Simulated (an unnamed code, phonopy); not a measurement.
# SnOs (hypothetical): B_T against temperature, fitted and tested on a withheld row

System: SnOs (hypothetical), 1 Sn and 1 Os in the cell, space group Pm-3m. Cell as run: a = 3.254, b = 3.254, c = 3.254 Å, angles 90.0, 90.0, 90.0°, 2 atoms. From the study “SnOs (hypothetical, Pm-3m): thermal expansion from first principles”.

Method: DFT PBE, scalar-relativistic, plane waves, PAW (unnamed code). The q-mesh is coarse, and the expansion can converge slowly with it. C_P at room temperature is 99 % of the classical 3R an atom. In this metal the study includes the electrons' free energy, which adds a term that grows with temperature, so the heat capacities need not level off at 3R.

Phonopy-qha, vinet fit of F(V) at each temperature.

The table, with one value held back:

| temperature (K) | B_T (GPa) |
| --- | --- |
| 100 | 190.67 |
| 150 | 188.91 |
| 200 | 187.06 |
| 250 | 185.16 |
| 300 | 183.22 |
| 350 | 181.23 |
| 400 | 179.22 |
| 450 | 177.17 |
| 500 | 175.08 |
| 550 | ? |
| 600 | 170.81 |

**Question.** Fit the rows given and predict the B_T at temperature = 550 K.

**Law.** Once most modes are excited, both the growth of the volume and the vibrations' own part of the curvature go almost in proportion to T, so B_T is close to a straight line. Only rows from 300 K up are used. In symbols, B_T = c0 + c1 τ, τ = T/100 K, with B_T in GPa.

**Fit.** Least squares on 6 rows: the means are 4.33333 for τ and 177.788 for the value; the sums about the means are Sxx = 5.83333 and Sxy = -24.1267. So c1 = Sxy/Sxx = -4.136 and c0 = 177.788 − c1 × 4.33333 = 195.711.

| temperature (K) | τ | computed | fit | computed − fit |
| --- | --- | --- | --- | --- |
| 300 | 3 | 183.22 | 183.303 | -0.083 |
| 350 | 3.5 | 181.23 | 181.235 | -0.005 |
| 400 | 4 | 179.22 | 179.167 | 0.053 |
| 450 | 4.5 | 177.17 | 177.099 | 0.071 |
| 500 | 5 | 175.08 | 175.031 | 0.049 |
| 600 | 6 | 170.81 | 170.895 | -0.085 |

The modulus falls by 4.14 GPa for each 100 K, 2.3 % of its value at 300 K.

**Prediction.** At temperature = 550 K, τ = 5.5, so the law predicts 172.963 GPa. The computed value is 172.96 GPa, within one unit of its last digit of the prediction. The row lies between fitted rows, so this is an interpolation. The miss is of the size of the rounding of the printed values.

Measured cost of this study's runs, whether or not they are used above (unnamed code, PBE, SnOs, 2 atoms), all on 4 threads of Arm Neoverse V1, shared host:

| run | k-mesh | cutoff | q-mesh | wall time |
| --- | --- | --- | --- | --- |
| SCF | 6×6×6 | 420 eV | – | 0.37 s |
| cell relaxation | 6×6×6 | 420 eV | – | 2.7 s |
| cell relaxation | 14×14×14 | 420 eV | – | 5 s |
| cell relaxation | 16×16×16 | 420 eV | – | 6.3 s |
| DFPT phonons and thermal expansion | 16×16×16 | 487.2 eV | 2×2×2 | 15 min |

[Hosts, paths, dates, database ids (printed as entryN), source tags and the programs' standing remarks are cut or masked in the printed files.]

[A step with changed settings may run another functional than the one named; its input shows which.]

[Pressures of single members of a volume series are the stress at the run's cutoff; with an incomplete basis they can lie off −dE/dV of the same runs, and they are not shown converged.]
